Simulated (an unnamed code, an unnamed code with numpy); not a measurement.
# Ba2TeS (invented, CuAu-ordered zincblende type): doping and the phonons, part 3 of 3

Wanted: phonon shifts of Ba2TeS (invented, CuAu-ordered zincblende type) against carrier density. The cell was relaxed beforehand at this level; its volume lies 9.2 % under that of the starting entry.

unnamed code; DFT PBE, scalar-relativistic, plane waves, PAW.

So far. Step 9 (Self-consistent run, charge 0 e/cell): At this level the gap is 2.25 eV on the k-mesh of the self-consistent run, which can miss the band edges. The relaxed cell has a = 5.251, c = 7.384 Å (conventional setting).

## 14. Phonons, charge 0.16 e/cell

Input file input.yaml:

```yaml
crystal:
  lattice:
    - [5.2513256343, 0.0, 0.0]
    - [0.0, 5.2513256343, 0.0]
    - [0.0, 0.0, 7.3844690971]
  atoms:
    - { symbol: S, position: [0.0, 0.0, 0.0] }
    - { symbol: Te, position: [0.5, 0.5, 0.5] }
    - { symbol: Ba, position: [0.0, 0.5, 0.2171703037] }
    - { symbol: Ba, position: [0.5, 0.0, 0.7828296963] }
total_charge: 0.16
kpoints:
  mp_grid: { grid: [6, 6, 4] }
hamiltonian:
  xc: pbe
scf:
  occupations: { method: fermi_dirac, width: 0.05 }
  n_extra_bands: 10
output:
  eigenvalues: true
phonons:
  method: dfpt
```

Launch:

```sh
$ dft run input.yaml --threads 4 --pin off --max-ram 8192MiB --backend cpu --events-out ev --progress --plain --runs-dir out
```

Numbers of over 12 decimals in the logs are rounded to 6 here.

Log:

```text
[...]
Crystal: 4 atoms, lattice volume = 203.637 Å³
Basis set: ecut = 420 eV, 3993 PW (Γ), exchange–correlation on 72×72×100 points (8 copies of the dense FFT grid, shifted against one another)
Bands: 31, of which v1, the nominal top of the filled ones, is band 21 counted from 1 (20 counted from 0)
Symmetry: 8 space group operations
k-points: 48 of 144 (irreducible under 4 space group operations, time reversal used)
[...]
k-point 1: bands = [... 17 lower, 2.5698, 2.5698, 3.1852, 3.1852, 6.0505, 6.5687, 7.6183, 7.7284, ... 6 higher]
  k-point 2: bands = [... 17 lower, 2.6212, 2.6212, 3.1083, 3.1083, 6.4828, 6.9224, 7.4810, 7.5355, ... 6 higher]
  k-point 47: bands = [... 17 lower, 2.7837, 2.7837, 3.1317, 3.1475, 6.2034, 6.5376, 7.0696, 7.0696, ... 6 higher]
[...]
ASR residual: 9.958e-5 → 0.000e0 eV/Å²; symmetrization residual: 1.073e-5 eV/Å²
  ASR residual per site (eV/Å²): 9.16e-5 9.96e-5 1.55e-5 1.55e-5
[...]
[key lines of the parts left out:]
SCF converged after 10 iterations
Free energy (F): -19788.475216 eV
Fermi energy:    3.267513 eV
```

Elapsed: 45 s, on 4 threads of Arm Neoverse V2, shared host; peak memory 1.5 GiB; 2.9 min of CPU time.

## 15. Ground state, charge 0.4 e/cell

input.yaml: that of step 14 with these lines changed.

```diff
@@ -10,3 +10,3 @@
     - { symbol: Ba, position: [0.5, 0.0, 0.7828296963] }
-total_charge: 0.16
+total_charge: 0.4
 kpoints:
@@ -19,4 +19,5 @@
 output:
+  forces: true
+  stress: true
   eigenvalues: true
-phonons:
-  method: dfpt
+  populations: true
```

Log:

```text
[...]
Crystal: 4 atoms, lattice volume = 203.637 Å³
Basis set: ecut = 420 eV, 3993 PW (Γ), exchange–correlation on 72×72×100 points (8 copies of the dense FFT grid, shifted against one another)
Bands: 31, of which v1, the nominal top of the filled ones, is band 21 counted from 1 (20 counted from 0)
Symmetry: 8 space group operations
[...]
k-point 2: bands = [... 17 lower, 2.6207, 2.6207, 3.0173, 3.0173, 6.5315, 6.9961, 7.5327, 7.5746, ... 6 higher]
  k-point 29: bands = [... 17 lower, 2.7080, 2.7080, 3.0792, 3.1153, 6.2982, 6.5871, 7.1145, 7.1145, ... 6 higher]
--- Löwdin populations: 4 sites ---
  site symbol       q [e]
     0      S      7.2692
     1     Te     17.0637
     2     Ba      8.3709
     3     Ba      8.3709
  spilling = 0.012631 (of n_electrons = 41.600000)
[key lines of the parts left out:]
SCF converged after 9 iterations
Free energy (F): -19789.242636 eV
Fermi energy:    3.138720 eV
P = ⅓ Tr σ = 1.0002 GPa (10.002 kbar)
```

Wall time 5.3 s (4 threads); peak memory 0.63 GiB.

## 16. Phonons, charge 0.4 e/cell

input.yaml: that of step 15 with these lines changed.

```diff
@@ -19,5 +19,4 @@
 output:
-  forces: true
-  stress: true
   eigenvalues: true
-  populations: true
+phonons:
+  method: dfpt
```

Log:

```text
[...]
Crystal: 4 atoms, lattice volume = 203.637 Å³
Basis set: ecut = 420 eV, 3993 PW (Γ), exchange–correlation on 72×72×100 points (8 copies of the dense FFT grid, shifted against one another)
Bands: 31, of which v1, the nominal top of the filled ones, is band 21 counted from 1 (20 counted from 0)
Symmetry: 8 space group operations
k-points: 48 of 144 (irreducible under 4 space group operations, time reversal used)
[...]
k-point 1: bands = [... 17 lower, 2.5600, 2.5600, 3.1023, 3.1023, 6.1335, 6.6179, 7.6492, 7.7761, ... 6 higher]
  k-point 2: bands = [... 17 lower, 2.6207, 2.6207, 3.0173, 3.0173, 6.5315, 6.9961, 7.5327, 7.5746, ... 6 higher]
  k-point 47: bands = [... 17 lower, 2.7080, 2.7080, 3.0792, 3.1153, 6.2982, 6.5872, 7.1145, 7.1145, ... 6 higher]
[...]
ASR residual: 1.314e-4 → 0.000e0 eV/Å²; symmetrization residual: 7.967e-6 eV/Å²
  ASR residual per site (eV/Å²): 1.31e-4 2.22e-5 6.67e-6 6.67e-6
[...]
[key lines of the parts left out:]
SCF converged after 12 iterations
Free energy (F): -19789.242636 eV
Fermi energy:    3.138729 eV
```

The job ended after 45 s (4 threads; peak memory 1.5 GiB).

## 17. The series

This step: DFT PBE, scalar-relativistic, plane waves, PAW (unnamed code with numpy post-processing).

At the cell of the ground state; adiabatic phonons, no LO-TO term. Series, by row:

```tsv
cell charge x on a uniform background (positive: holes) (e/cell)	carriers (cm^-3)	pressure change (GPa)	gap between the band sets (eV)	Fermi level - valence top (eV)	largest force component (eV/Å)	highest Γ mode (cm⁻¹)	lowest optical Γ mode (cm⁻¹)	lowest mode off Γ (cm⁻¹)
-0.4	1.96e21	-0.724	2.216	2.79	0.3158	177.4	42.3	-
-0.16	7.86e20	-0.267	2.194	2.631	0.1539	179.4	42.8	-
-0.04	1.96e20	-0.061	2.225	2.442	0.0426	179.6	42.9	-
0	0	0	2.247	-	5.00e-4	179.7	43	-
0.04	1.96e20	0.103	2.288	0.0891	0.0261	179.5	42.5	-
0.16	7.86e20	0.407	2.398	0.0148	0.0895	178.7	40.8	-
0.4	1.96e21	1.001	2.572	-0.0346	0.1662	176.2	36.9	-
```

The frequency by cell charge x on a uniform background (positive: holes):

```tsv
cell charge x on a uniform background (positive: holes) (e/cell)	highest Γ mode (cm⁻¹)	lowest optical Γ mode (cm⁻¹)
-0.400	177	42.3
-0.160	179	42.8
-0.040	180	42.9
0.000	180	43
0.040	180	42.5
0.160	179	40.8
0.400	176	36.9
```

## 18. Outcome

```yaml
cell_charge_x_on_a_uniform_background_positive_holes_e_cell_first_and_last: -0.4 and 0.4
pressure_change_gpa_first_and_last: -0.724 and 1.001
gap_between_the_band_sets_ev_first_and_last: 2.216 and 2.572
fermi_level_valence_top_ev_first_and_last: 2.790 and -0.0346
largest_force_component_ev_a_first_and_last: 0.3158 and 0.1662
highest_gamma_mode_cm_minus1_first_and_last: 177.4 and 176.2
lowest_optical_gamma_mode_cm_minus1_first_and_last: 42.3 and 36.9
```

**Reading.** With electrons at 2.0e21 cm⁻³ the highest zone-centre frequency falls by 1.3 %. With holes at 2.0e21 cm⁻³ the highest zone-centre frequency falls by 1.9 %. The highest zone-centre frequency goes from 180 to 176 cm⁻¹ at the last point. Frequencies are ranked by size, not followed by pattern, so where modes cross a single mode can soften far more than these figures show. In the members of the series only the zone centre was solved for the phonons. The ions stay at the places of the neutral crystal. The added charge is neutralised by a uniform background, so no dopant atoms are present, and the pressure of such a cell depends on that convention. Spin–orbit coupling is left out, which can shift and split bands of the heavier elements. The structure was built on a prototype and is not known to exist; its stability against other structures was not tested.

[Launcher and loader lines and one remark on files are left out of these logs.]

[Logs are printed without paths, hosts, clocks, repeated set-up lines and the standing remarks that a program may print on its own settings, such as how far it seeks lower states.]

[Hosts, paths, dates, database ids (printed as entryN), source tags and the programs' standing remarks are cut or masked in the printed files.]
